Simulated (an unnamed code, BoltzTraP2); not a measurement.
**Band extrema and thermoelectric coefficients of Sr2TeS (invented, started as CuAu-ordered zincblende)**

Aim: where do the bands of Sr2TeS (invented, started as CuAu-ordered zincblende) have their extrema, how heavy are electrons and holes, and what Seebeck coefficient follows?

Calculated with the unnamed code; DFT PBEsol, scalar-relativistic, plane waves, PAW.

Report form: the programs' logs are mostly left out.

## 1. Starting point

It takes space group P-4m2 (No. 115, tetragonal). The conventional cell has a = 5.152 Å, b = 5.152 Å, c = 7.286 Å, α = 90.00°, β = 90.00°, γ = 90.00°. S has 4 Sr at 3.15 Å nearest. Nearest to Te lie 4 Sr at 3.15 Å. Nearest to Sr lie 2 Te at 3.15 Å and 2 S at 3.15 Å. Farther neighbours and most contacts between anions are not listed.

## 2. A first look on a coarse mesh

A coarse mesh with broad smearing shows cheaply whether there is a gap and how far the cell is from rest. The later settings follow from it.

input.yaml

```yaml
crystal:
  lattice:
    - [5.15209, 0.0, 0.0]
    - [0.0, 5.15209, 0.0]
    - [0.0, 0.0, 7.28616]
  atoms:
    - { symbol: S, position: [0.0, 0.0, 0.0] }
    - { symbol: Te, position: [0.5, 0.5, 0.5] }
    - { symbol: Sr, position: [0.0, 0.5, 0.25] }
    - { symbol: Sr, position: [0.5, 0.0, 0.75] }
kpoints:
  mp_grid: { grid: [4, 4, 4] }
hamiltonian:
  xc: pbesol
scf:
  occupations: { method: gaussian, width: 0.1 }
output:
  forces: true
  stress: true
  eigenvalues: true
```

On the command line:

```bash
$ dft run input.yaml --threads 2 --pin off --max-ram 5120MiB --backend cpu --events-out ev --progress --plain --runs-dir out
```

The job ended after 3.8 s (2 threads of Arm Neoverse V2, shared host; peak memory 0.39 GiB).

A gap read on the k-mesh alone can miss the band edges.

This step gave:

```
free energy                         : -14776.7818 eV
pressure                            : -2.450 GPa
energy per atom                     : -3694.1954 eV
volume per atom                     : 48.35 Å³
VBM k                               : -0.5, -0.5, 0
CBM k                               : 0, 0, 0
gap on the ground-state mesh        : 2.408 eV
direct gap on the ground-state mesh : 2.446 eV
```

Force by atom:

```csv
atom,x (eV/Å),y (eV/Å),z (eV/Å),size
S1,0.00,0.00,0.00,0.00
Te2,0.00,0.00,0.00,0.00
Sr3,0.00,0.00,-1.12,1.12
Sr4,0.00,0.00,1.12,1.12
```

The cell starts stretched (-2.5 GPa), and the mesh shows a gap of 2.41 eV.

## 3. Rough relaxation

The start is far from rest, so a rough relaxation on the coarse mesh comes first.

input.yaml, as its differences from that of step 2:

```diff
@@ -20 +20,6 @@
   eigenvalues: true
+relax:
+  adjacent_minimum: "off"
+  f_tol: 0.05
+  max_steps: 80
+  cell: { stress_tol: 0.5 }
```

The job ended after 22 s (2 threads; peak memory 0.42 GiB).

The steps of the relaxation:

```
step  energy less that of the first step (eV)  largest force component (eV/Å)  pressure (GPa)  volume (Å³)
   1                                   0.0000                          1.1230           -2.45       193.40
   2                                  -0.4049                          0.2217           -2.04       183.68
   3                                  -0.5114                          0.2569           -0.24       169.50
   4                                  -0.5233                          0.0190           -0.08       168.68
  5*                                  -0.5225                          0.0190           -0.08       168.68
```

Relaxation steps marked * repeat the geometry before them on a plane-wave basis chosen anew for their cell, so energy and pressure can jump there.

Forces are held to the 8 operations that the run works with; a distortion that breaks them can't arise in this run.

```csv
"conventional cell, symmetrised",before,after,change
a (Å),5.152,4.920,-4.5 %
b (Å),5.152,4.920,-4.5 %
c (Å),7.286,6.969,-4.4 %
volume (Å³/atom),48.35,42.17,-12.8 %
```

The atoms that moved most (Å, as changes of fractional coordinates times the final cell):

```csv
atom,dx,dy,dz,length
Sr4,0.000,0.000,0.238,0.238
Sr3,0.000,0.000,-0.238,0.238
```

The relaxed structure:

```cif
data_structure
_symmetry_space_group_name_H-M 'P 1'
_symmetry_Int_Tables_number 1
_cell_length_a 4.9199
_cell_length_b 4.9199
_cell_length_c 6.9685
_cell_angle_alpha 90.000
_cell_angle_beta 90.000
_cell_angle_gamma 90.000
_cell_volume 168.68
loop_
_atom_site_label
_atom_site_type_symbol
_atom_site_fract_x
_atom_site_fract_y
_atom_site_fract_z
_atom_site_occupancy
S1 S 0.00000 0.00000 0.00000 1
Te2 Te 0.50000 0.50000 0.50000 1
Sr3 Sr 0.00000 0.50000 0.21588 1
Sr4 Sr 0.50000 0.00000 0.78412 1
```

Numbers from this step:

```
free energy                         : -14777.3043 eV
pressure                            : -0.08236 GPa
energy per atom                     : -3694.3261 eV
volume per atom                     : 42.17 Å³
VBM k                               : 0, -0.5, 0
gap on the ground-state mesh        : 2.047 eV
direct gap on the ground-state mesh : 2.109 eV
```

The relaxation ends with a largest force component of 0.019 eV/Å and a pressure of -0.08 GPa.

## 4. Relaxation, k-mesh 6×6×4

Gaps and masses hang on the geometry, which is therefore relaxed at this level first.

input.yaml

```yaml
crystal:
  lattice:
    - [4.9199296843, 0.0, 0.0]
    - [0.0, 4.9199296843, 0.0]
    - [0.0, 0.0, 6.9685052537]
  atoms:
    - { symbol: S, position: [0.0, 0.0, 0.0] }
    - { symbol: Te, position: [0.5, 0.5, 0.5] }
    - { symbol: Sr, position: [0.0, 0.5, 0.2158775777] }
    - { symbol: Sr, position: [0.5, 0.0, 0.7841224223] }
kpoints:
  mp_grid: { grid: [6, 6, 4] }
hamiltonian:
  xc: pbesol
scf:
  occupations: { method: gaussian, width: 0.02 }
output:
  forces: true
  stress: true
  eigenvalues: true
  write_density: true
  write_potential: true
  elf: true
  volumetric_format: npy
relax:
  adjacent_minimum: "off"
  f_tol: 0.005
  max_steps: 80
  cell: { stress_tol: 0.05 }
```

Wall time 2.4 min (2 threads); peak memory 0.45 GiB; 4.7 min of CPU time.

Relaxation path:

```
step  energy less that of the first step (eV)  largest force component (eV/Å)  pressure (GPa)  volume (Å³)
   1                                   0.0000                          0.0173           -0.08       168.68
   2                                  -0.0002                          0.0180            0.01       168.13
   3                                  -0.0004                          0.0012            0.03       168.03
   4                                  -0.0006                          0.0094            0.03       167.99
   5                                  -0.0014                          0.0269            0.02       167.83
   6                                  -0.0071                          0.0113           -0.05       166.86
   7                                  -0.0264                          0.0442           -0.16       164.87
   8                                  -0.0638                          0.1101           -0.29       161.91
   9                                  -0.1198                          0.1798           -0.44       157.89
  10                                  -0.1853                          0.2482           -0.55       152.73
  11                                  -0.2481                          0.2946           -0.14       144.94
  12                                  -0.2698                          0.3037            0.33       136.83
  13                                  -0.3250                          0.0661           -0.26       140.65
  14                                  -0.3352                          0.0323            0.02       137.90
  15                                  -0.2193                          0.0294           -2.26       141.15
  16                                  -0.3371                          0.0067            0.01       137.30
  17                                  -0.3372                          0.0012            0.00       137.07
 18*                                  -0.3403                          0.0013            0.05       137.07
  19                                  -0.3403                          0.0004           -0.01       137.19
 20*                                  -0.3403                          0.0004           -0.01       137.19
```

Relaxation steps marked * repeat the geometry before them on a plane-wave basis chosen anew for their cell, so energy and pressure can jump there. Relaxation step 15 was tried and not accepted.

The run keeps the 8 symmetry operations that it works with, so distortions that break them were not tested.

```csv
cell as run,before,after,change
a (Å),4.920,5.566,+13.1 %
b (Å),4.920,5.566,+13.1 %
c (Å),6.969,4.429,-36.4 %
volume (Å³/atom),42.17,34.30,-18.7 %
```

The atoms that moved most (Å, as changes of fractional coordinates times the final cell):

```
atom     dx     dy      dz  length
 Sr4  0.000  0.000   0.463   0.463
 Sr3  0.000  0.000  -0.463   0.463
```

Numbers from this step:

```
free energy                         : -14777.6459 eV
pressure                            : -0.01144 GPa
energy per atom                     : -3694.4115 eV
volume per atom                     : 34.30 Å³
VBM k                               : 0, 0, 0
gap on the ground-state mesh        : 2.043 eV
direct gap on the ground-state mesh : 2.043 eV
```

Valence density in the ac plane at fractional y = 0.000, with atoms of S and Sr within 0.2 Å of it. It is the smooth field of the valence electrons, not physical close to the nuclei.

Ten even steps from '_' (0.0 e/Å³) to '@' (2.5 e/Å³), each cell a mean:
```
::==::....==@@%%@@##::....----
----..__..==@@%%@@##::__..::--
....______::++%%##--..______..
____________..::..____________
______________________________
______________________________
______________________________
______________________________
::....____________________..::
==--::______..::::______..--==
..==--..__::++%%##--..__::==::
```
Columns run along a (5.6 Å), rows up along c (4.4 Å). Atoms in or near the plane, at fractional coordinates: S at (0.00, 0.00), Sr at (0.50, 0.89).

Electrostatic potential energy in the ac plane at fractional y = 0.000, with atoms of S and Sr within 0.2 Å of it. With pseudopotentials it is smooth inside the atoms' cores, unlike the true potential.

Values in eV, 11 rows by 15 columns, each cell a mean:
```
-27 -28  -6   5   1 -19 -80 -97 -96 -50  -6   4   3 -17 -29
-19  -8   4   7   2 -19 -78 -96 -95 -48  -6   5   7   0 -14
  6   8   9   8   4  -6 -32 -63 -52 -17   0   6   9   9   7
 11  11  11   9   7   3  -3  -8  -6   0   5   8  10  11  11
 12  12  11  10   8   7   5   4   4   6   7   9  11  11  12
 12  12  11  11  10   9   8   7   7   8   9  10  11  11  12
 12  12  11  11  10   9   8   8   8   9  10  10  11  12  12
 10  10  11  11  10   9   8   7   7   8   9  10  11  11  10
 -3   3   8  10   9   7   5   4   4   6   8   9  10   6   0
-29 -20   0   8   7   3  -3  -8  -6   0   5   8   6  -8 -26
-21 -29  -9   5   4  -6 -33 -66 -53 -18   0   6   2 -21 -27
```
Columns run along a (5.6 Å; values clipped at the 3rd and 97th percentile), rows up along c (4.4 Å). Atoms in or near the plane, at fractional coordinates: S at (0.00, 0.00), Sr at (0.50, 0.89).

ELF in the ac plane at fractional y = 0.000, with atoms of S and Sr within 0.2 Å of it. It is the smooth field of the valence electrons, not physical close to the nuclei.

Ten even steps from '0' (0.01) to '9' (0.85), each cell a mean:
```
389628825953895
999428825962799
997217999941589
664102687410256
110000011000011
000000000000000
332100000000123
886410000002578
999620011004899
799721687314998
069725999833992
```
Columns run along a (5.6 Å), rows up along c (4.4 Å). Atoms in or near the plane, at fractional coordinates: S at (0.00, 0.00), Sr at (0.50, 0.89).

## 5. Relaxing the structure, k-mesh 6×6×6

This relaxation starts from the cell in which the run before ended, with a plane-wave basis chosen for that cell.

input.yaml, the sections that differ from step 4:

```yaml
crystal:
  lattice:
    - [5.5659192213, 0.0, 0.0]
    - [0.0, 5.5659192213, 0.0]
    - [0.0, 0.0, 4.428557328]
  atoms:
    - { symbol: S, position: [0.0, 0.0, 0.0] }
    - { symbol: Te, position: [0.5, 0.5, 0.5] }
    - { symbol: Sr, position: [0.0, 0.5, 0.1114351732] }
    - { symbol: Sr, position: [0.5, 0.0, 0.8885648268] }
kpoints:
  mp_grid: { grid: [6, 6, 6] }
# hamiltonian, scf, output, relax: as in step 4
```

Run time: 36 s. Hardware: 2 threads; peak memory 0.44 GiB.

Relaxation path:

```csv
step,energy less that of the first step (eV),largest force component (eV/Å),pressure (GPa),volume (Å³)
1,0.0000,0.0017,-0.03,137.19
2,-0.0001,0.0051,-0.01,136.99
3,-0.0002,0.0031,-0.01,136.86
4,-0.0002,0.0004,0.01,136.75
5*,-0.0002,0.0004,0.01,136.75
```

Relaxation steps marked * repeat the geometry before them on a plane-wave basis chosen anew for their cell, so energy and pressure can jump there.

The run keeps the 8 symmetry operations that it works with, so distortions that break them were not tested.

```csv
"conventional cell, symmetrised",before,after,change
a (Å),5.566,5.568,+0.0 %
b (Å),5.566,5.568,+0.0 %
c (Å),4.429,4.410,-0.4 %
volume (Å³/atom),34.30,34.19,-0.3 %
```

The atoms that moved most (Å, as changes of fractional coordinates times the final cell):

```csv
atom,dx,dy,dz,length
Sr3,0.000,0.000,-0.012,0.012
Sr4,0.000,0.000,0.012,0.012
```

Numbers from this step:

- free energy: -14777.6533 eV
- pressure: 0.005311 GPa
- energy per atom: -3694.4133 eV
- volume per atom: 34.19 Å³
- gap on the ground-state mesh: 2.005 eV
- direct gap on the ground-state mesh: 2.005 eV

The cell shrank by 0.3 % in volume. From the first step to the last the energy fell by 0.000 eV, across changes of basis, and the largest move was 0.012 Å (Sr3 and 1 other atom alike).

## 6. Tight relaxation

The runs that follow take small differences, which need a base closer to rest than an ordinary relaxation gives.

input.yaml

```yaml
crystal:
  lattice:
    - [5.5682821065, 0.0, 0.0]
    - [0.0, 5.5682821065, 0.0]
    - [0.0, 0.0, 4.4103112971]
  atoms:
    - { symbol: S, position: [0.0, 0.0, 0.0] }
    - { symbol: Te, position: [0.5, 0.5, 0.5] }
    - { symbol: Sr, position: [0.0, 0.5, 0.1087003274] }
    - { symbol: Sr, position: [0.5, 0.0, 0.8912996726] }
kpoints:
  mp_grid: { grid: [6, 6, 6] }
hamiltonian:
  xc: pbesol
scf:
  occupations: { method: fixed }
output:
  forces: true
  stress: true
  eigenvalues: true
relax:
  adjacent_minimum: "off"
  f_tol: 0.001
  max_steps: 60
  cell: { stress_tol: 0.01 }
```

Run time: 15 s. Hardware: 2 threads; peak memory 0.43 GiB.

Little changed from the start: no atom moved by 0.005 Å and no cell edge by 0.1 %.

Numbers from this step:

* pressure: 0.005310 GPa

## 7. Bands over the whole zone

Transport needs the bands over the whole zone. They are solved at fixed density on 10×10×14 points, with empty bands.

input.yaml, the sections that differ from step 6:

```yaml
kpoints:
  mp_grid: { grid: [6, 6, 6] }
  band_path:
    path:
      - [[0.0, 0.0, 0.0], [0.0, 0.5, 0.0], [0.5, 0.5, 0.0], [0.0, 0.0, 0.0], [0.0, 0.0, 0.5], [0.0, 0.5, 0.5], [0.5, 0.5, 0.5], [0.0, 0.0, 0.5]]
      - [[0.0, 0.5, 0.0], [0.0, 0.5, 0.5]]
      - [[0.5, 0.5, 0.0], [0.5, 0.5, 0.5]]
    npoints: 8
scf:
  occupations: { method: gaussian, width: 0.01 }
  n_extra_bands: 10
output:
  eigenvalues: true
  boltztrap: { nscf_kmesh: [10, 10, 14] }
checkpoint:
  read: start.run
  write: ck
  compress: false
  write_wavefunctions: false
  write_every: 100000
# crystal, hamiltonian: as in step 6
# relax: removed
```

Run time: 43 s. Hardware: 2 threads; peak memory 0.58 GiB.

Electronic bands along the path, in eV, zero at the Fermi level of the run; v1 is the highest filled band, c1 the lowest empty one:

```csv
point,v4,v3,v2,v1,c1,c2,c3,c4
Γ,-1.74,-1.46,-1.46,-1.00,1.00,1.37,1.67,1.69
halfway,-2.33,-1.74,-1.61,-1.12,1.39,1.83,1.97,2.49
X,-2.15,-2.14,-1.47,-1.38,1.59,2.39,2.54,2.68
halfway,-2.22,-2.15,-1.46,-1.33,2.00,2.45,2.45,3.24
M,-2.19,-2.19,-1.46,-1.40,2.52,2.52,2.52,2.72
halfway,-2.32,-2.01,-1.49,-1.15,1.61,2.04,2.34,3.10
Γ,-1.74,-1.46,-1.46,-1.00,1.00,1.37,1.67,1.69
halfway,-2.41,-1.91,-1.66,-1.66,1.62,2.06,2.47,3.72
Z,-2.40,-2.35,-1.85,-1.85,1.93,3.49,3.49,4.03
halfway,-2.37,-2.25,-1.95,-1.71,2.18,2.86,2.96,3.31
R,-2.53,-2.34,-2.04,-1.42,2.17,2.43,2.48,3.06
halfway,-2.69,-2.58,-2.23,-1.69,2.09,2.23,2.86,3.38
A,-2.84,-2.54,-2.23,-2.23,1.98,1.98,3.27,3.58
halfway,-2.50,-2.45,-2.16,-1.64,2.12,2.45,3.11,3.50
Z,-2.40,-2.35,-1.85,-1.85,1.93,3.49,3.49,4.03
jump to X,-2.15,-2.14,-1.47,-1.38,1.59,2.39,2.54,2.68
halfway,-2.31,-2.24,-2.09,-1.58,2.18,2.51,2.77,3.00
R,-2.53,-2.34,-2.04,-1.42,2.17,2.43,2.48,3.06
jump to M,-2.19,-2.19,-1.46,-1.40,2.52,2.52,2.52,2.72
halfway,-2.26,-2.18,-2.18,-2.05,2.54,2.54,3.13,3.40
A,-2.84,-2.54,-2.23,-2.23,1.98,1.98,3.27,3.58
```

The path shows a direct gap of 2.01 eV (valence top at Γ, conduction bottom at Γ).

## 8. Effective masses

The curvature is taken from levels at small steps around each extremum, in 13 directions and at two step lengths.

input.yaml, the sections that differ from step 7:

```yaml
kpoints:
  mp_grid: { grid: [6, 6, 6] }
output:
  eigenvalues: true
  eigenstates:
    kpoints:
      - [0.0, 0.0, 0.0]
      - [0.007089757, 0.0, 0.0]
      - [0.0, 0.007089757, 0.0]
      - [0.0, 0.0, 0.005615383]
      - [0.005013215, 0.005013215, 0.0]
      - [0.005013215, -0.005013215, 0.0]
      - [0.005013215, 0.0, 0.003970675]
      - [0.005013215, 0.0, -0.003970675]
      [... 204 more points cut here ...]
# crystal, hamiltonian, scf, checkpoint: as in step 7
```

The job ended after 44 s (2 threads; peak memory 0.65 GiB).

Numbers from this step:

| Quantity | Value |
| --- | --- |
| gap | 2.005 eV |
| least direct gap at the extrema | 2.005 eV |

Principal masses from central differences at 0.008 and 0.03 1/Å; none where several bands meet, where no mass tensor could be fitted or where the gap at the point is too small for a parabola. Band extrema:

```csv
band,point,k1,k2,k3,valleys in the zone,degeneracy,E - E_VBM (eV),direct gap there (eV),m1 (m_e),m2 (m_e),m3 (m_e),DOS mass of one valley (m_e),conductivity mass (m_e),non-parabolicity (1/eV)
conduction,Γ,0,0,0,1,1,2.005,2.005,0.346,0.346,0.361,0.351,0.351,-
conduction,A,-0.5,-0.5,-0.5,1,2,2.981,4.21,-,-,-,-,-,-
valence,Γ,0,0,0,1,1,0,2.005,-,-,-,-,-,-
valence,R,0,-0.5,-0.5,2,1,-0.4169,3.593,0.947,1.15,2.68,1.43,1.3,-
```

Cartesian directions of the cell. Directional masses, by row:

```csv
band,point,branch from the edge,offset from the edge (eV),m along 100 (m_e),m along 010 (m_e),m along 001 (m_e),m along 110 (m_e),m along 101 (m_e),m along 011 (m_e),m along 111 (m_e)
conduction,Γ,1,0,0.346,0.346,0.361,0.346,0.353,0.353,0.351
conduction,A,1,0,2.51,2.51,0.578,4.63,0.941,0.941,1.39
conduction,A,2,0,0.913,0.913,0.578,0.781,0.71,0.71,0.701
valence,Γ,1,0,-,-,0.204,-,0.408,0.408,0.628
valence,R,1,0,2.62,0.942,1.14,1.4,1.61,1.04,1.31
```

The band alignment (eV, zero at the valence-band maximum):

```csv
,energy (eV)
conduction Γ,2.00
conduction A,2.98
conduction A,2.98
valence Γ,0.00
valence R,-0.42
```

The refined gap is 2.005 eV, within a few meV of the value on the ground-state mesh. Spin–orbit coupling is left out, and with these heavy atoms it can move the edges and change the masses.

(Continued in part 2 of 2.)

[Launcher and loader lines and one remark on files are left out of these logs.]

[Logs are printed without paths, hosts, clocks, repeated set-up lines and the standing remarks that a program may print on its own settings, such as how far it seeks lower states.]

[Hosts, paths, dates, database ids (printed as entryN), source tags and the programs' standing remarks are cut or masked in the printed files.]
